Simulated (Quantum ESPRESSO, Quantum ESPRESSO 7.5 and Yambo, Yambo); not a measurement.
# WS2 (Tungstenite): dielectric function and energy loss

What do local fields and a kernel do to the response of WS2 (Tungstenite)?

Method: PBE and many-body steps on it, plane waves, in Quantum ESPRESSO 7.5 and Yambo 5.3.0.

The database entry behind the starting cell differs from later determinations by our own check (an axis about 1.4 % long against later determinations), so it need not match the best structure at ambient conditions.

**1. Starting point**

It takes space group P6_3/mmc (No. 194, hexagonal). Conventional cell: a = 3.180 Å, b = 3.180 Å, c = 12.500 Å, α = 90.00°, β = 90.00°, γ = 120.00°. Nearest to W lie 6 S at 2.41 Å. S has 3 W at 2.41 Å nearest. Farther neighbours and most contacts between anions are not listed.

Coordinates:

```cif
data_structure
_symmetry_space_group_name_H-M 'P 1'
_symmetry_Int_Tables_number 1
_cell_length_a 3.1800
_cell_length_b 3.1800
_cell_length_c 12.5000
_cell_angle_alpha 90.000
_cell_angle_beta 90.000
_cell_angle_gamma 120.000
_cell_volume 109.47
loop_
_atom_site_label
_atom_site_type_symbol
_atom_site_fract_x
_atom_site_fract_y
_atom_site_fract_z
_atom_site_occupancy
W1 W 0.33333 0.66667 0.25000 1
W2 W 0.66667 0.33333 0.75000 1
S3 S 0.33333 0.66667 0.62500 1
S4 S 0.66667 0.33333 0.12500 1
S5 S 0.33333 0.66667 0.87500 1
S6 S 0.66667 0.33333 0.37500 1
```

The cell and positions come from the Crystallography Open Database and are kept as given unless a step says otherwise. Spin-orbit coupling is left out unless a step names it.

**2. Empty states on the mesh, 9×9×2 mesh, 127 bands**

This step: Quantum ESPRESSO 7.5; DFT, PBE, plane waves, norm-conserving pseudopotentials.

The sums over transitions need many empty states on a uniform mesh; this step solves for them.

The input, pw.in:

```
&control
  calculation = 'nscf'
  prefix = 'x'
  outdir = 'o'
  pseudo_dir = 'pseudo'
/
&system
  ibrav = 0
  nat = 6
  ntyp = 2
  ecutwfc = 62.0
  nbnd = 127
  force_symmorphic = .true.
/
&electrons
  conv_thr = 1e-9
  electron_maxstep = 80
  diago_full_acc = .true.
  diago_thr_init = 5e-6
/
ATOMIC_SPECIES
  W 183.84 W.upf
  S 32.06 S.upf
CELL_PARAMETERS angstrom
  3.1800000000 0.0000000000 0.0000000000
  -1.5900000000 2.7539607840 0.0000000000
  0.0000000000 0.0000000000 12.5000000000
ATOMIC_POSITIONS crystal
  W 0.3333333333 0.6666666667 0.2500000000
  W 0.6666666667 0.3333333333 0.7500000000
  S 0.3333333333 0.6666666667 0.6250000000
  S 0.6666666667 0.3333333333 0.1250000000
  S 0.3333333333 0.6666666667 0.8750000000
  S 0.6666666667 0.3333333333 0.3750000000
K_POINTS automatic
  9 9 2 0 0 0
```

On the command line:

```sh
> OMP_NUM_THREADS=1 mpirun -n 8 pw.x -nk 4 -in pw.in > pw.out
```

Output:

```text
Program PWSCF v.7.5 starts

     This program is part of the open-source Quantum ESPRESSO suite
     for quantum simulation of materials; please cite
         "P. Giannozzi et al., J. Phys.:Condens. Matter 21 395502 (2009);
         "P. Giannozzi et al., J. Phys.:Condens. Matter 29 465901 (2017);
         "P. Giannozzi et al., J. Chem. Phys. 152 154105 (2020);
     in publications or presentations arising from this work. More details at

     Atomic positions and unit cell read from directory:
     o/x.save/

     Message from routine setup:
[...]
35.5440  35.5745  35.6446  35.8434  37.2716  37.9451  38.6956  39.3019
     [... 4 further rows ...]
    51.2380  51.6177  51.8316  52.1041  53.0283  53.8853  54.6778  54.8981
    55.3797  55.9092  56.0946  56.2404  56.3316  56.4173  56.8558

          k = 0.0000 0.1283-0.1272 (  6122 PWs)   bands (ev):

     [... further k-points ...]

     highest occupied, lowest unoccupied level (ev):    11.2627   12.4095

     XML data file, pseudopotentials, collected wavefunctions

=------------------------------------------------------------------------------=
   JOB DONE.
=------------------------------------------------------------------------------=
```

Run time: 47 s. Hardware: 8 MPI ranks of Arm Neoverse N1, shared host; peak memory 0.68 GiB; 6 min of CPU time.

Numbers from this step:

```yaml
gap: 1.147 eV
k_of_the_valence_top: 0, 0, 0
k_of_the_conduction_bottom: 0.1111, 0.2222, 0
least_direct_gap: 1.737 eV
k_points_computed: 24
lowest_point_of_the_top_converged_band_above_the_valence_top: 43.33 eV
```

On this mesh the gap is 1.147 eV.

The density comes from a self-consistent run that is not shown.

**3. Conversion and set-up**

This step: Yambo 5.3.0; conversion and set-up on PBE, plane waves, norm-conserving pseudopotentials.

The states are converted to the many-body program's format and the q mesh is built.

On the command line:

```sh
> (cd o/x.save; p2y > p2y.log; mv SAVE ../..); yambo > setup.log
```

Output:

```text
 Yambo, version 5.3.0

 [02] CORE Variables Setup
 =========================

  [02.01] Unit cells
  ==================

  Cell kind             :  HCP
  Atoms in the cell     :  W  S
  number of W  atoms    :  2
  number of S  atoms    :   4

  List of atomic masses
  Mass of W     :  183.8400
  Mass of S     :  32.06000

  List of atomic coordinates    : [cc]
  W1       : -0.30047E-09   3.4695       5.9054      order 1
  W2       :   3.00466   1.73474  17.71618  order 2
  S1       : -0.30047E-09   3.4695       14.763      order 3
[...]
Q [ 1]         [rlu]:  0.000000  0.000000  0.000000
 Q [ 2]         [rlu]:  0.000000  0.000000 -0.500000
 Q [ 3]         [rlu]:  0.30976E-18  0.11111       0.0000
[...]
Q [ 8]         [rlu]:  0.92928E-18  0.33333     -0.50000
 Q [ 9]         [rlu]:  0.12390E-17  0.44444       0.0000
 Q [10]         [rlu]:  0.12390E-17  0.44444     -0.50000
     [... 12 further rows ...]
 Q [23]         [rlu]:  0.333333  0.333333  0.000000
 Q [24]         [rlu]:  0.333333  0.333333 -0.500000

  [03.01] X indexes
  =================

   [03.01.01] Sigma indexes
   ========================

 [06] Game Over & Game summary
```

**4. RPA response with local fields**

The response function is computed on a frequency grid, with local fields up to the given cutoff.

This step: RPA response with local fields on PBE, plane waves, norm-conserving pseudopotentials.

The input, optics1.in:

```
optics
chi
dipoles
Chimod= "HARTREE"
% QpntsRXd
 1 | 4 |
%
% BndsRnXd
 1 | 127 |
%
NGsBlkXd= 3 Ry
% EnRngeXd
 0 | 30 | eV
%
% DmRngeXd
 0.2 | 0.2 | eV
%
ETStpsXd= 301
% LongDrXd
 1 | 0 | 0 |
%
```

On the command line:

```sh
> OMP_NUM_THREADS=2 mpirun -n 4 yambo -F optics1.in -J optics1 -C optics1 > optics1.log
```

Output:

```text
 Yambo, version 5.3.0

 [02] CORE Variables Setup
 =========================

  [... cell, symmetries and grids as in the set-up ...]

  [02.05] Energies & Occupations
  ==============================

  [X] === General ===
  [X] Electronic Temperature                        :  0.000000  0.000000 [eV K]
  [X] Bosonic    Temperature                        :  0.000000  0.000000 [eV K]
  [X] Finite Temperature mode                       : no
  [X] El. density                                   :  0.47502E+24 [cm-3]
  [X] Fermi Level                                   :  11.26270 [eV]

  [X] === Gaps and Widths ===
  [X] Conduction Band Min                           :  1.146850 [eV]
  [X] Valence Band Max                              :  0.000000 [eV]
  [X] Filled Bands                                  :  26
  [X] Empty Bands                                   :   27  127
  [X] Direct Gap                                    :  1.736840 [eV]
  [X] Direct Gap localized at k                     :  23
  [X] Indirect Gap                                  :  1.146850 [eV]
  [X] Indirect Gap between kpts                     :   1  13
  [X] Last valence band width                       :  1.801629 [eV]
  [X] 1st conduction band width                     :  1.098505 [eV]

 [03] Transferred momenta grid and indexing
 ==========================================

 IBZ Q-points                                      :  24
 BZ  Q-points                                      :  162

 K/Q-points units:
 rlu = crystal or reduced units; cc = cartesian coordinates; iku = interal k-units

 Q [ 1]         [rlu]:  0.000000  0.000000  0.000000
 Q [ 2]         [rlu]:  0.000000  0.000000 -0.500000
 Q [ 3]         [rlu]:  0.30976E-18  0.11111       0.0000
 Q [ 4]         [rlu]:  0.30976E-18  0.11111     -0.50000
 Q [ 5]         [rlu]:  0.61952E-18  0.22222       0.0000
 Q [ 6]         [rlu]:  0.61952E-18  0.22222     -0.50000
 Q [ 7]         [rlu]:  0.92928E-18  0.33333       0.0000
 Q [ 8]         [rlu]:  0.92928E-18  0.33333     -0.50000
 Q [ 9]         [rlu]:  0.12390E-17  0.44444       0.0000
 Q [10]         [rlu]:  0.12390E-17  0.44444     -0.50000
     [... 12 further rows ...]
 Q [23]         [rlu]:  0.333333  0.333333  0.000000
 Q [24]         [rlu]:  0.333333  0.333333 -0.500000

 [04] Dipoles
 ============

  [04.01] Setup: observables and procedures
  =========================================

  [WARNING] [x,Vnl] slows the Dipoles computation. To neglect it rename the ns.kb_pp file

  [WARNING] [r,Vnl^pseudo] included in position and velocity dipoles.

  [WARNING] In case H contains other non local terms, these are neglected

 [05] Optics
 ===========

 [08] Game Over & Game summary
```

Numbers from this step:

```
ε at zero frequency           : 13.75
the same without local fields : 14.56
loss peak                     : 25.2 eV
```

The static value is 13.75.

Broadening 0.2 eV; field along x. The ε₂ by energy; read off at these points:

```
energy (eV)  HARTREE  no local fields
        0.0    0.666            0.734
        1.0     1.01             1.13
        2.0     5.04             5.62
        2.7     17.0             20.3
        2.8     18.0             19.9
        3.0     16.8             17.5
        4.0     13.7             12.8
        4.8     13.6             14.3
        5.0     12.1             12.7
        6.0     9.32             10.1
        7.0     7.59             7.84
        8.0     4.61             4.92
        9.0     4.05             4.29
       10.0     4.13             4.71
       11.0     3.54             4.29
       12.0     2.84             3.44
       13.0     2.33             2.69
       14.0     1.80             2.16
       15.0     1.64             1.57
       16.0     1.30             1.39
       17.0    0.931            0.921
       18.0    0.918            0.637
       19.0    0.828            0.479
       20.0    0.642            0.345
       21.0    0.489            0.258
       22.0    0.395            0.201
       23.0    0.406            0.236
       24.0    0.337            0.197
       25.0    0.269            0.171
       26.0    0.189             0.14
       27.0    0.162            0.137
       28.0    0.145            0.138
       29.0    0.133            0.126
       30.0    0.112            0.125
```

The loss function, HARTREE has structure finer than the step of the table below, so its rows give means over 1 eV, whole bins alone (the curve runs from 0 to 30 eV). Peaks (eV: height): 22.5: 2.84, 25.2: 2.97.

Broadening 0.2 eV; field along x. Loss function, HARTREE against energy loss; means over each step:

```
energy loss (eV)  loss function, HARTREE
               1                 0.00486
               2                  0.0148
               3                  0.0368
               4                  0.0652
               5                  0.0827
               6                   0.112
               7                   0.134
               8                   0.193
               9                   0.246
              10                   0.244
              11                   0.276
              12                   0.296
              13                   0.332
              14                   0.427
              15                   0.458
              16                   0.563
              17                   0.767
              18                   0.987
              19                    1.02
              20                    1.22
              21                    1.75
              22                    2.42
              23                    2.49
              24                    2.75
              25                    2.81
              26                    2.01
              27                    1.30
              28                   0.857
              29                   0.621
```

The Im eps has structure finer than the step of the table below, so its rows give means over 1 eV, whole bins alone (the curve runs from 0 to 30 eV). Peaks (eV: height): HARTREE 3.5: 2.99, 10.1: 6.11, 11.6: 6.90; no local fields 6.1: 14.9, 9.0: 10.2.

Broadening 0.2 eV; momentum transfer q number 2. Im eps against energy; means over each step:

```
energy (eV)  HARTREE  no local fields
          1    0.144            0.276
          2    0.534            0.632
          3     1.98             2.33
          4     2.40             4.38
          5     1.90             8.24
          6     2.30             13.4
          7     2.63             8.02
          8     3.25             7.59
          9     3.77             9.42
         10     5.41             7.09
         11     5.91             4.62
         12     5.91             3.33
         13     3.55             2.41
         14     2.52             2.20
         15     2.89             1.81
         16     2.54             1.15
         17     1.95            0.782
         18     1.39            0.577
         19     1.16            0.458
         20    0.910            0.359
         21    0.697            0.271
         22    0.490            0.276
         23    0.414            0.221
         24    0.346            0.201
         25    0.366            0.221
         26    0.343            0.181
         27    0.252            0.158
         28    0.202            0.157
         29    0.179            0.147
```

The -Im 1/eps, HARTREE has structure finer than the step of the table below, so its rows give means over 1 eV, whole bins alone (the curve runs from 0 to 30 eV). Peaks (eV: height): 23.9: 2.85, 26.2: 2.53.

Broadening 0.2 eV; momentum transfer q number 2. Table of -Im 1/eps, HARTREE by energy loss; means over each step:

```
energy loss (eV)  -Im 1/eps, HARTREE
               1             0.00521
               2              0.0144
               3              0.0509
               4              0.0913
               5              0.0807
               6              0.0887
               7              0.0944
               8               0.102
               9               0.117
              10               0.123
              11               0.145
              12               0.167
              13               0.261
              14               0.388
              15               0.344
              16               0.368
              17               0.415
              18               0.553
              19               0.690
              20               0.864
              21                1.08
              22                1.77
              23                2.38
              24                2.67
              25                2.03
              26                2.25
              27                1.98
              28                1.38
              29               0.972
```

The Im eps has structure finer than the step of the table below, so its rows give means over 1 eV, whole bins alone (the curve runs from 0 to 30 eV). Peaks (eV: height): HARTREE 3.6: 14.1; no local fields 3.2: 15.5, 4.8: 12.3.

Broadening 0.2 eV; momentum transfer q number 3. The Im eps by energy; means over each step:

```
energy (eV)  HARTREE  no local fields
          1    0.657            0.861
          2     3.36             5.06
          3     11.3             14.4
          4     11.5             11.2
          5     11.1             11.7
          6     8.73             9.27
          7     7.32             7.41
          8     4.98             5.05
          9     4.03             4.26
         10     3.71             4.36
         11     3.54             4.32
         12     3.32             3.89
         13     2.43             2.90
         14     2.12             2.43
         15     1.68             1.79
         16     1.38             1.43
         17     1.02             1.00
         18    0.956            0.721
         19    0.932            0.529
         20    0.701            0.366
         21    0.549            0.305
         22    0.452            0.258
         23    0.427            0.250
         24    0.348            0.216
         25    0.279            0.186
         26    0.212            0.162
         27    0.182            0.152
         28    0.159            0.153
         29    0.138            0.138
```

**5. Independent-particle response**

This step: independent-particle response on PBE, plane waves, norm-conserving pseudopotentials.

The input, optics2.in:

```
optics
chi
dipoles
Chimod= "IP"
% QpntsRXd
 1 | 1 |
%
% BndsRnXd
 1 | 127 |
%
NGsBlkXd= 1 RL
% EnRngeXd
 0 | 30 | eV
%
% DmRngeXd
 0.2 | 0.2 | eV
%
ETStpsXd= 301
% LongDrXd
 1 | 0 | 0 |
%
```

On the command line:

```sh
> OMP_NUM_THREADS=2 mpirun -n 4 yambo -F optics2.in -J optics2 -C optics2 > optics2.log
```

Output:

```text
 Yambo, version 5.3.0

 [02] CORE Variables Setup
 =========================

  [... cell, symmetries and grids as in the set-up ...]

  [02.05] Energies & Occupations
  ==============================

  [X] === General ===
  [X] Electronic Temperature                        :  0.000000  0.000000 [eV K]
  [X] Bosonic    Temperature                        :  0.000000  0.000000 [eV K]
  [X] Finite Temperature mode                       : no
  [X] El. density                                   :  0.47502E+24 [cm-3]
  [X] Fermi Level                                   :  11.26270 [eV]

  [X] === Gaps and Widths ===
  [X] Conduction Band Min                           :  1.146850 [eV]
  [X] Valence Band Max                              :  0.000000 [eV]
  [X] Filled Bands                                  :  26
  [X] Empty Bands                                   :   27  127
  [X] Direct Gap                                    :  1.736840 [eV]
  [X] Direct Gap localized at k                     :  23
  [X] Indirect Gap                                  :  1.146850 [eV]
  [X] Indirect Gap between kpts                     :   1  13
  [X] Last valence band width                       :  1.801629 [eV]
  [X] 1st conduction band width                     :  1.098505 [eV]

 [03] Transferred momenta grid and indexing
 ==========================================

 IBZ Q-points                                      :  24
 BZ  Q-points                                      :  162

 K/Q-points units:
 rlu = crystal or reduced units; cc = cartesian coordinates; iku = interal k-units

 Q [ 1]         [rlu]:  0.000000  0.000000  0.000000
 Q [ 2]         [rlu]:  0.000000  0.000000 -0.500000
 Q [ 3]         [rlu]:  0.30976E-18  0.11111       0.0000
[...]
Q [ 8]         [rlu]:  0.92928E-18  0.33333     -0.50000
 Q [ 9]         [rlu]:  0.12390E-17  0.44444       0.0000
 Q [10]         [rlu]:  0.12390E-17  0.44444     -0.50000
     [... 12 further rows ...]
 Q [23]         [rlu]:  0.333333  0.333333  0.000000
 Q [24]         [rlu]:  0.333333  0.333333 -0.500000

 [04] Dipoles
 ============

  [04.01] Setup: observables and procedures
  =========================================

  [WARNING] [x,Vnl] slows the Dipoles computation. To neglect it rename the ns.kb_pp file

  [WARNING] [r,Vnl^pseudo] included in position and velocity dipoles.

  [WARNING] In case H contains other non local terms, these are neglected

 [05] Optics
 ===========

 [08] Game Over & Game summary
```

Numbers from this step:

| Property | Result |
| --- | --- |
| ε at zero frequency | 14.56 |
| loss peak | 22 eV |

The static value is 14.56.

Broadening 0.2 eV; field along x. Table of ε₂, IP by energy; read off at these points:

```
energy (eV)  ε₂, IP
        0.0   0.734
        1.0    1.13
        2.0    5.62
        2.7    20.3
        3.0    17.5
        4.0    12.8
        4.8    14.3
        5.0    12.7
        6.0    10.1
        7.0    7.84
        8.0    4.92
        9.0    4.29
        9.8    5.30
       10.0    4.71
       11.0    4.29
       12.0    3.44
       13.0    2.69
       14.0    2.16
       15.0    1.57
       16.0    1.39
       17.0   0.921
       18.0   0.637
       19.0   0.479
       20.0   0.345
       21.0   0.258
       22.0   0.201
       23.0   0.236
       24.0   0.197
       25.0   0.171
       26.0    0.14
       27.0   0.137
       28.0   0.138
       29.0   0.126
       30.0   0.125
```

[end of part 1 of 3]

[Paths, hosts, dates, memory and timing lines, banners, echoed tables and standing remarks are left out of the program output.]

[Logs are printed without paths, hosts, clocks, repeated set-up lines and the standing remarks that a program may print on its own settings, such as how far it seeks lower states.]

[Runs of the session that timed out or met a known fault of the program may be left out.]

[Hosts, paths, dates, database ids (printed as entryN), source tags and the programs' standing remarks are cut or masked in the printed files.]
